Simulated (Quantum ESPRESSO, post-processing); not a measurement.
# GaP/InP(110) interfaces, stepped through the in-plane cubic lattice constant, part 8 of 11

What law, if any, do the results for GaP/InP(110) interfaces follow against the in-plane cubic lattice constant?

Quantum ESPRESSO 7.5; plane-wave DFT, LDA, GBRV ultrasoft pseudopotentials.

So far. Step 11 (Variable-cell relaxation, 5.445 Å):  The last row is no step: it is a fresh SCF in the final cell with a new plane-wave basis, +1 meV from the row before. Step 13 (Relaxing cell and ions, 5.445 Å):  The last row is no step: it is a fresh SCF in the final cell with a new plane-wave basis, -2 meV from the row before.

## (15) SCF with pw.x, 5.445 Å

System of this step: GaP/InP(110) superlattice, 6 + 6 layers, a = 5.445 Å in the plane. The cell holds 24 atoms: 6 Ga, 12 P and 6 In. Its edges and angles: a = 5.445 Å, b = 3.850 Å, c = 24.521 Å, α = 90.0°, β = 90.0°, γ = 90.0°. The structure's axis is c.

The input, m1.scf.in:

```
&control
  prefix = 'm1.scf'
  outdir = './out'
  pseudo_dir = './pseudo'
  calculation = 'scf'
  tprnfor = .true.
/
&system
  ibrav = 0
  nat = 24
  ntyp = 3
  ecutwfc = 40
  ecutrho = 200
  occupations = 'smearing'
  smearing = 'fd'
  degauss = 0.002
/
&electrons
  conv_thr = 1e-08
  mixing_beta = 0.4
  electron_maxstep = 160
  mixing_mode = 'TF'
  mixing_ndim = 12
/
ATOMIC_SPECIES
  Ga  69.7230  ga_lda_v1.4.uspp.F.UPF
  P   30.9738  p_lda_v1.5.uspp.F.UPF
  In  114.8180  in_lda_v1.4.uspp.F.UPF
CELL_PARAMETERS angstrom
  5.44500000000000 0.00000000000000 0.00000000000000
  0.00000000000000 3.85019642400000 0.00000000000000
  0.00000000000000 0.00000000000000 24.52130241300000
ATOMIC_POSITIONS crystal
  Ga  0.000893796300 0.000000000000 0.000000000000
  P   0.249105993500 0.500000000000 0.000000000000
  Ga  0.500894222900 0.500000000000 0.077491310514
  P   0.749105987300 0.000000000000 0.077491310514
  Ga  0.000893796300 0.000000000000 0.154982621029
  P   0.249105993500 0.500000000000 0.154982621029
  Ga  0.500894222900 0.500000000000 0.232473931543
  P   0.749105987300 0.000000000000 0.232473931543
  Ga  0.000893796300 0.000000000000 0.309965242057
  P   0.249105993500 0.500000000000 0.309965242057
  Ga  0.500894222900 0.500000000000 0.387456552571
  P   0.749105987300 0.000000000000 0.387456552571
  In  -0.015087616200 0.000000000000 0.464947863086
  P   0.265088474400 0.500000000000 0.464947863086
  In  0.484910148900 0.500000000000 0.554123219238
  P   0.765088992900 0.000000000000 0.554123219238
  In  -0.015087616200 0.000000000000 0.643298575390
  P   0.265088474400 0.500000000000 0.643298575390
  In  0.484910148900 0.500000000000 0.732473931543
  P   0.765088992900 0.000000000000 0.732473931543
  In  -0.015087616200 0.000000000000 0.821649287695
  P   0.265088474400 0.500000000000 0.821649287695
  In  0.484910148900 0.500000000000 0.910824643848
  P   0.765088992900 0.000000000000 0.910824643848
K_POINTS automatic
  4 6 1 0 0 0
```

Started as:

```sh
> OMP_NUM_THREADS=1 mpirun -n 4 pw.x -nk 2 -in m1.scf.in > m1.scf.out
```

Log:

```text
[banner, memory and clock lines left out]
Program PWSCF v.7.5 starts
[...]
Message from routine setup:
[...]
number of electrons       =       252.00
     number of Kohn-Sham states=          151
     kinetic-energy cutoff     =      40.0000  Ry
     charge density cutoff     =     200.0000  Ry
[...]
number of k points=    12  Fermi-Dirac smearing, width (Ry)=  0.0020
[...]
Dense  grid:   165783 G-vectors     FFT dimensions: (  48,  36, 216)
[...]
Starting wfcs are  174 randomized atomic wfcs
[...]
negative rho (up, down):  3.942E-03 0.000E+00
[...]
estimated scf accuracy    <   12538.96403837 Ry
[...]
negative rho (up, down):  7.397E-02 0.000E+00
[...]
estimated scf accuracy    <    2588.00737109 Ry
[...]
negative rho (up, down):  1.654E-01 0.000E+00
[...]
estimated scf accuracy    <    5108.50854942 Ry
[...]
negative rho (up, down):  3.340E-01 0.000E+00
[...]
estimated scf accuracy    <    2160.36799009 Ry
[...]
negative rho (up, down):  2.765E-01 0.000E+00
[...]
estimated scf accuracy    <     797.78688315 Ry
[...]
negative rho (up, down):  8.056E-02 0.000E+00
[...]
estimated scf accuracy    <    1767.35041649 Ry
[...]
negative rho (up, down):  1.663E-01 0.000E+00
[...]
estimated scf accuracy    <    1791.97641921 Ry
[...]
negative rho (up, down):  7.737E-02 0.000E+00
[...]
estimated scf accuracy    <     454.68593084 Ry
[...]
negative rho (up, down):  6.039E-02 0.000E+00
[...]
estimated scf accuracy    <     115.61497054 Ry
[...]
negative rho (up, down):  1.798E-02 0.000E+00
[...]
estimated scf accuracy    <      88.93558966 Ry
[...]
negative rho (up, down):  3.401E-03 0.000E+00
[...]
estimated scf accuracy    <      15.95357972 Ry
[...]
estimated scf accuracy    <      10.54567187 Ry
[...]
estimated scf accuracy    <       9.53018971 Ry
[...]
estimated scf accuracy    <       7.20639689 Ry
[...]
estimated scf accuracy    <       7.46463057 Ry
[...]
estimated scf accuracy    <      15.27852433 Ry
[...]
estimated scf accuracy    <       8.85210407 Ry
[...]
estimated scf accuracy    <       7.10618560 Ry
[...]
estimated scf accuracy    <       4.34820753 Ry
[...]
estimated scf accuracy    <       3.36639909 Ry
[...]
estimated scf accuracy    <       2.41041110 Ry
[...]
estimated scf accuracy    <       1.38151006 Ry
[...]
estimated scf accuracy    <       0.91132467 Ry
[...]
estimated scf accuracy    <       0.29382494 Ry
[...]
estimated scf accuracy    <       0.12582511 Ry
[...]
estimated scf accuracy    <       0.10736698 Ry
[...]
estimated scf accuracy    <       0.07399898 Ry
[...]
estimated scf accuracy    <       0.02169836 Ry
[...]
estimated scf accuracy    <       0.01657064 Ry
[...]
estimated scf accuracy    <       0.00744183 Ry
[...]
estimated scf accuracy    <       0.00209188 Ry
[...]
estimated scf accuracy    <       0.00117725 Ry
[...]
estimated scf accuracy    <       0.00018908 Ry
[...]
estimated scf accuracy    <       0.00004117 Ry
[...]
estimated scf accuracy    <       0.00001579 Ry
[...]
estimated scf accuracy    <       0.00000694 Ry
[...]
estimated scf accuracy    <       0.00000255 Ry
[...]
estimated scf accuracy    <       0.00000055 Ry
[...]
estimated scf accuracy    <       0.00000030 Ry
[...]
estimated scf accuracy    <       0.00000013 Ry
[...]
estimated scf accuracy    <       0.00000005 Ry
[...]
estimated scf accuracy    <       0.00000001 Ry
[...]
the Fermi energy is     8.5134 ev
!    total energy              =   -3475.67609380 Ry
     estimated scf accuracy    <          4.2E-09 Ry
     smearing contrib. (-TS)   =      -0.00000722 Ry
     internal energy E=F+TS    =   -3475.67608658 Ry
[...]
one-electron contribution =   -3632.31929029 Ry
     hartree contribution      =    1942.17485566 Ry
     xc contribution           =    -581.68263391 Ry
     ewald contribution        =   -1203.84901804 Ry
     convergence has been achieved in  43 iterations
[...]
Total force =     0.139681     Total SCF correction =     0.000331
[...]
```

It took 20 min on 4 MPI ranks of Arm Neoverse V1, shared host; peak memory 1.5 GiB; 79 min of CPU time.

Numbers from this step:

| Property | Result |
| --- | --- |
| free energy | -47288.9823 eV |
| Fermi energy | 8.513 eV |

## (16) The line-up

This step gave:

| Item | Value |
| --- | --- |
| mean potential in the stack, first crystal | 2.983 eV |
| valence top over the bulk's mean potential, first crystal | 4.720 eV |
| conduction bottom over the bulk's mean potential, first crystal | 6.091 eV |
| slope of the running mean in the stack, first crystal | -0.002349 eV/Å |
| period along the stack, first crystal | 3.800 Å |
| mean potential in the stack, second crystal | 2.604 eV |
| valence top over the bulk's mean potential, second crystal | 5.761 eV |
| conduction bottom over the bulk's mean potential, second crystal | 5.837 eV |
| slope of the running mean in the stack, second crystal | 0.002818 eV/Å |
| period along the stack, second crystal | 4.373 Å |

## (17) Variable-cell relaxation, 5.818 Å

System of this step: GaP, held at a = 5.818 Å in the (110) plane. The structure is orthorhombic, space group Imm2 (No. 44). Conventional cell: a = 3.661 Å, b = 4.114 Å, c = 5.818 Å, α = 90.00°, β = 90.00°, γ = 90.00°. Nearest to Ga lie 4 P at 2.34 to 2.52 Å. P has 4 Ga at 2.34 to 2.52 Å nearest. Farther neighbours are not listed.

The input, m6.first.relax.in:

```
&control
  prefix = 'm6.first.relax'
  outdir = './out'
  pseudo_dir = './pseudo'
  nstep = 70
  forc_conv_thr = 0.0004
  calculation = 'vc-relax'
/
&system
  ibrav = 0
  nat = 4
  ntyp = 2
  ecutwfc = 48
  ecutrho = 240
  occupations = 'smearing'
  smearing = 'fd'
  degauss = 0.002
/
&electrons
  conv_thr = 1e-09
  mixing_beta = 0.4
  electron_maxstep = 120
/
&ions
/
&cell
  cell_dofree = 'z'
  press_conv_thr = 0.4
/
ATOMIC_SPECIES
  Ga  69.7230  ga_lda_v1.4.uspp.F.UPF
  P   30.9738  p_lda_v1.5.uspp.F.UPF
CELL_PARAMETERS angstrom
  5.81800000000000 0.00000000000000 0.00000000000000
  0.00000000000000 4.11394725294333 0.00000000000000
  0.00000000000000 0.00000000000000 3.66141305511957
ATOMIC_POSITIONS crystal
  Ga  0.000000000000 0.000000000000 0.000000000000
  P   0.250000000000 0.500000000000 0.000000000000
  Ga  0.500000000000 0.500000000000 0.500000000000
  P   0.750000000000 0.000000000000 0.500000000000
K_POINTS automatic
  3 4 4 0 0 0
```

Started as:

```sh
> OMP_NUM_THREADS=1 mpirun -n 4 pw.x -nk 2 -in m6.first.relax.in > m6.first.relax.out
```

Log:

```text
[banner, memory and clock lines left out]
Program PWSCF v.7.5 starts
[...]
Message from routine setup:
[...]
number of electrons       =        48.00
     number of Kohn-Sham states=           29
     kinetic-energy cutoff     =      48.0000  Ry
     charge density cutoff     =     240.0000  Ry
[...]
number of k points=    18  Fermi-Dirac smearing, width (Ry)=  0.0020
[...]
Dense  grid:    37051 G-vectors     FFT dimensions: (  60,  40,  36)
[...]
Starting wfcs are   32 randomized atomic wfcs
[...]
estimated scf accuracy    <      14.11962614 Ry
[...]
estimated scf accuracy    <       1.90242243 Ry
[...]
estimated scf accuracy    <       0.19695159 Ry
[...]
estimated scf accuracy    <       0.00434742 Ry
[...]
estimated scf accuracy    <       0.00113248 Ry
[...]
estimated scf accuracy    <       0.00014203 Ry
[...]
estimated scf accuracy    <       0.00000062 Ry
[...]
estimated scf accuracy    <       0.00000153 Ry
[...]
estimated scf accuracy    <       0.00000012 Ry
[...]
estimated scf accuracy    <       0.00000004 Ry
[...]
estimated scf accuracy    <          8.5E-09 Ry
[...]
the Fermi energy is     7.0206 ev
!    total energy              =    -861.14193752 Ry
     estimated scf accuracy    <          1.5E-10 Ry
     smearing contrib. (-TS)   =      -0.00000387 Ry
     internal energy E=F+TS    =    -861.14193364 Ry
[...]
one-electron contribution =    -811.08895416 Ry
     hartree contribution      =     419.97127784 Ry
     xc contribution           =    -107.20781387 Ry
     ewald contribution        =    -362.81644345 Ry
     convergence has been achieved in  12 iterations
[...]
Total force =     0.035543     Total SCF correction =     0.000049
[...]
estimated scf accuracy    <       0.00005803 Ry
[...]
estimated scf accuracy    <       0.00001028 Ry
[...]
estimated scf accuracy    <       0.00000099 Ry
[...]
estimated scf accuracy    <       0.00000021 Ry
[...]
estimated scf accuracy    <          5.1E-09 Ry
[...]
the Fermi energy is     6.9530 ev
!    total energy              =    -861.14357822 Ry
     estimated scf accuracy    <          8.9E-10 Ry
     smearing contrib. (-TS)   =      -0.00000873 Ry
     internal energy E=F+TS    =    -861.14356949 Ry
[...]
one-electron contribution =    -811.94413948 Ry
     hartree contribution      =     420.28888939 Ry
     xc contribution           =    -107.19003087 Ry
     ewald contribution        =    -362.29828853 Ry
     convergence has been achieved in   6 iterations
[...]
Total force =     0.020975     Total SCF correction =     0.000425
[...]
estimated scf accuracy    <       0.00009340 Ry
[...]
estimated scf accuracy    <       0.00001715 Ry
[...]
estimated scf accuracy    <       0.00000172 Ry
[...]
estimated scf accuracy    <       0.00000037 Ry
[...]
estimated scf accuracy    <          9.1E-09 Ry
[...]
estimated scf accuracy    <          1.9E-09 Ry
[...]
estimated scf accuracy    <          1.7E-10 Ry
[...]
the Fermi energy is     6.8714 ev
!    total energy              =    -861.14440254 Ry
     estimated scf accuracy    <          1.2E-11 Ry
     smearing contrib. (-TS)   =      -0.00002585 Ry
     internal energy E=F+TS    =    -861.14437669 Ry
[...]
one-electron contribution =    -813.02451340 Ry
     hartree contribution      =     420.69257361 Ry
     xc contribution           =    -107.16885441 Ry
     ewald contribution        =    -361.64358249 Ry
     convergence has been achieved in   8 iterations
[...]
Total force =     0.002171     Total SCF correction =     0.000034
[...]
estimated scf accuracy    <       0.00000050 Ry
[...]
estimated scf accuracy    <       0.00000009 Ry
[...]
estimated scf accuracy    <          9.4E-09 Ry
[...]
estimated scf accuracy    <          1.1E-09 Ry
[...]
estimated scf accuracy    <          3.6E-11 Ry
[...]
the Fermi energy is     6.8695 ev
!    total energy              =    -861.14440828 Ry
     estimated scf accuracy    <          6.5E-12 Ry
     smearing contrib. (-TS)   =      -0.00002859 Ry
     internal energy E=F+TS    =    -861.14437968 Ry
[...]
one-electron contribution =    -813.05725203 Ry
     hartree contribution      =     420.70356840 Ry
     xc contribution           =    -107.16778902 Ry
     ewald contribution        =    -361.62290703 Ry
     convergence has been achieved in   6 iterations
[...]
Total force =     0.000761     Total SCF correction =     0.000032
[...]
estimated scf accuracy    <       0.00000006 Ry
[...]
estimated scf accuracy    <       0.00000001 Ry
[...]
estimated scf accuracy    <          7.4E-10 Ry
[...]
estimated scf accuracy    <          4.9E-11 Ry
[...]
the Fermi energy is     6.8729 ev
!    total energy              =    -861.14440934 Ry
     estimated scf accuracy    <          5.5E-12 Ry
     smearing contrib. (-TS)   =      -0.00003008 Ry
     internal energy E=F+TS    =    -861.14437926 Ry
[...]
one-electron contribution =    -813.02046190 Ry
     hartree contribution      =     420.68812918 Ry
     xc contribution           =    -107.16791340 Ry
     ewald contribution        =    -361.64413313 Ry
     convergence has been achieved in   5 iterations
[...]
Total force =     0.000258     Total SCF correction =     0.000028
[...]
estimated scf accuracy    <       0.00000002 Ry
[...]
estimated scf accuracy    <          4.8E-09 Ry
[...]
estimated scf accuracy    <          4.2E-10 Ry
[...]
estimated scf accuracy    <          2.8E-11 Ry
[...]
the Fermi energy is     6.8768 ev
!    total energy              =    -861.14441022 Ry
     estimated scf accuracy    <          2.8E-12 Ry
     smearing contrib. (-TS)   =      -0.00003099 Ry
     internal energy E=F+TS    =    -861.14437923 Ry
[...]
one-electron contribution =    -812.97501309 Ry
     hartree contribution      =     420.66967981 Ry
     xc contribution           =    -107.16828173 Ry
     ewald contribution        =    -361.67076422 Ry
     convergence has been achieved in   5 iterations
[...]
Total force =     0.000051     Total SCF correction =     0.000004
[...]
estimated scf accuracy    <       0.00000004 Ry
[...]
estimated scf accuracy    <          6.1E-09 Ry
[...]
estimated scf accuracy    <          6.9E-10 Ry
[...]
estimated scf accuracy    <          1.1E-10 Ry
[...]
the Fermi energy is     6.8823 ev
!    total energy              =    -861.14441087 Ry
     estimated scf accuracy    <          6.4E-12 Ry
     smearing contrib. (-TS)   =      -0.00003187 Ry
     internal energy E=F+TS    =    -861.14437900 Ry
[...]
one-electron contribution =    -812.91043579 Ry
     hartree contribution      =     420.64373977 Ry
     xc contribution           =    -107.16889889 Ry
     ewald contribution        =    -361.70878409 Ry
     convergence has been achieved in   5 iterations
[...]
Total force =     0.000039     Total SCF correction =     0.000008
[...]
number of electrons       =        48.00
     number of Kohn-Sham states=           29
     kinetic-energy cutoff     =      48.0000  Ry
     charge density cutoff     =     240.0000  Ry
[...]
number of k points=    18  Fermi-Dirac smearing, width (Ry)=  0.0020
[...]
Dense  grid:    37571 G-vectors     FFT dimensions: (  60,  40,  36)
[...]
Starting wfcs are   32 randomized atomic wfcs
[...]
estimated scf accuracy    <      15.22966822 Ry
[...]
estimated scf accuracy    <       2.32130502 Ry
[...]
estimated scf accuracy    <       0.24743453 Ry
[...]
estimated scf accuracy    <       0.00816864 Ry
[...]
estimated scf accuracy    <       0.00093599 Ry
[...]
estimated scf accuracy    <       0.00031326 Ry
[...]
estimated scf accuracy    <       0.00000165 Ry
[...]
estimated scf accuracy    <       0.00000231 Ry
[...]
estimated scf accuracy    <       0.00000004 Ry
[...]
estimated scf accuracy    <       0.00000003 Ry
[...]
estimated scf accuracy    <          8.6E-09 Ry
[...]
estimated scf accuracy    <          1.6E-10 Ry
[...]
estimated scf accuracy    <          3.6E-11 Ry
[...]
the Fermi energy is     6.8823 ev
!    total energy              =    -861.14455643 Ry
     estimated scf accuracy    <          5.7E-12 Ry
     smearing contrib. (-TS)   =      -0.00003186 Ry
     internal energy E=F+TS    =    -861.14452456 Ry
[...]
one-electron contribution =    -812.91044485 Ry
     hartree contribution      =     420.64357017 Ry
     xc contribution           =    -107.16886579 Ry
     ewald contribution        =    -361.70878409 Ry
     convergence has been achieved in  14 iterations
[...]
Total force =     0.000034     Total SCF correction =     0.000004
[...]
```

Elapsed: 78 s, on 4 MPI ranks; peak memory 0.37 GiB.

Relaxation path:

```tsv
step	energy less that of the first step (eV)	largest force (eV/Å)	volume (Å³)
1	0.0000	0.4570	87.64
2	-0.0223	0.2697	88.16
3	-0.0335	0.0279	88.80
4	-0.0336	0.0099	88.83
5	-0.0336	0.0034	88.82
6	-0.0336	0.0007	88.80
7	-0.0337	0.0005	88.77
8	-0.0356	0.0005	88.77
```

```tsv
cell as run	before	after	change
a (Å)	5.818	5.818	+0.0 %
b (Å)	4.114	4.114	+0.0 %
c (Å)	3.661	3.709	+1.3 %
volume (Å³/atom)	21.91	22.19	+1.3 %
```

The atoms that moved most (Å, as changes of fractional coordinates times the final cell):

```tsv
atom	dx	dy	dz	length
P2	-0.024	0.000	0.000	0.024
Ga3	0.024	0.000	0.000	0.024
Ga1	0.024	0.000	0.000	0.024
P4	-0.024	0.000	0.000	0.024
```

The relaxed structure:

```xyz
4
Lattice="5.8180 0.0000 0.0000 0.0000 4.1139 0.0000 0.0000 0.0000 3.7087" Properties=species:S:1:pos:R:3 pbc="T T T"
Ga    0.0244    0.0000    0.0000
P     1.4301    2.0570    0.0000
Ga    2.9334    2.0570    1.8544
P     4.3391    0.0000    1.8544
```

 The last row is no step: it is a fresh SCF in the final cell with a new plane-wave basis, -2 meV from the row before.

Read from the output:

| Quantity | Value |
| --- | --- |
| free energy | -11716.4686 eV |
| energy at zero smearing | -11716.4684 eV |
| Fermi energy | 6.882 eV |

## (18) Ground state, 5.818 Å

The input, m6.first.bulk.in:

```
&control
  prefix = 'm6.first.bulk'
  outdir = './out'
  pseudo_dir = './pseudo'
  calculation = 'scf'
  tprnfor = .true.
/
&system
  ibrav = 0
  nat = 4
  ntyp = 2
  ecutwfc = 40
  ecutrho = 200
  occupations = 'smearing'
  smearing = 'fd'
  degauss = 0.002
  nbnd = 28
/
&electrons
  conv_thr = 1e-09
  mixing_beta = 0.4
  electron_maxstep = 120
/
ATOMIC_SPECIES
  Ga  69.7230  ga_lda_v1.4.uspp.F.UPF
  P   30.9738  p_lda_v1.5.uspp.F.UPF
CELL_PARAMETERS angstrom
  5.81800000000000 0.00000000000000 0.00000000000000
  0.00000000000000 4.11394725300000 0.00000000000000
  0.00000000000000 0.00000000000000 3.70874865800000
ATOMIC_POSITIONS crystal
  Ga  0.004186761800 0.000000000000 0.000000000000
  P   0.245813148200 0.500000000000 0.000000000000
  Ga  0.504186783300 0.500000000000 0.500000000000
  P   0.745813306600 0.000000000000 0.500000000000
K_POINTS automatic
  6 8 8 0 0 0
```

Started as:

```sh
> OMP_NUM_THREADS=1 mpirun -n 4 pw.x -nk 4 -in m6.first.bulk.in > m6.first.bulk.out
```

Log:

```text
[banner, memory and clock lines left out]
Program PWSCF v.7.5 starts
[...]
Message from routine setup:
[...]
number of electrons       =        48.00
     number of Kohn-Sham states=           28
     kinetic-energy cutoff     =      40.0000  Ry
     charge density cutoff     =     200.0000  Ry
[...]
number of k points=   100  Fermi-Dirac smearing, width (Ry)=  0.0020
[...]
Dense  grid:    28629 G-vectors     FFT dimensions: (  50,  36,  32)
[...]
Starting wfcs are   32 randomized atomic wfcs
[...]
estimated scf accuracy    <      13.82635908 Ry
[...]
estimated scf accuracy    <       1.82791052 Ry
[...]
estimated scf accuracy    <       0.18393669 Ry
[...]
estimated scf accuracy    <       0.00364391 Ry
[...]
estimated scf accuracy    <       0.00018281 Ry
[...]
estimated scf accuracy    <       0.00044442 Ry
[...]
estimated scf accuracy    <       0.00000079 Ry
[...]
estimated scf accuracy    <       0.00000191 Ry
[...]
estimated scf accuracy    <       0.00000009 Ry
[...]
estimated scf accuracy    <       0.00000001 Ry
[...]
estimated scf accuracy    <          1.4E-09 Ry
[...]
the Fermi energy is     6.8710 ev
!    total energy              =    -861.14856209 Ry
     estimated scf accuracy    <          1.0E-10 Ry
     smearing contrib. (-TS)   =      -0.00000426 Ry
     internal energy E=F+TS    =    -861.14855784 Ry
[...]
one-electron contribution =    -812.92611540 Ry
     hartree contribution      =     420.65127581 Ry
     xc contribution           =    -107.16493416 Ry
     ewald contribution        =    -361.70878408 Ry
     convergence has been achieved in  12 iterations
[...]
Total force =     0.000422     Total SCF correction =     0.000011
[...]
```

Run time: 44 s. Hardware: 4 MPI ranks; peak memory 0.42 GiB; 2.9 min of CPU time.

Numbers from this step:

```
free energy                          : -11716.5231 eV
Fermi energy                         : 6.871 eV
valence top, on the run's zero       : 6.780 eV
conduction bottom, on the run's zero : 6.954 eV
gap by band count                    : 0.1734 eV
```

[end of part 8 of 11]

[Logs are printed without paths, hosts, clocks, repeated set-up lines and the standing remarks that a program may print on its own settings, such as how far it seeks lower states.]

[Hosts, paths, dates, database ids (printed as entryN), source tags and the programs' standing remarks are cut or masked in the printed files.]

[Maps of the electrostatic potential energy from the unnamed code leave out the sawtooth potential of an applied field or a dipole correction, so their vacuum need not be flat; planar profiles and work functions include it.]
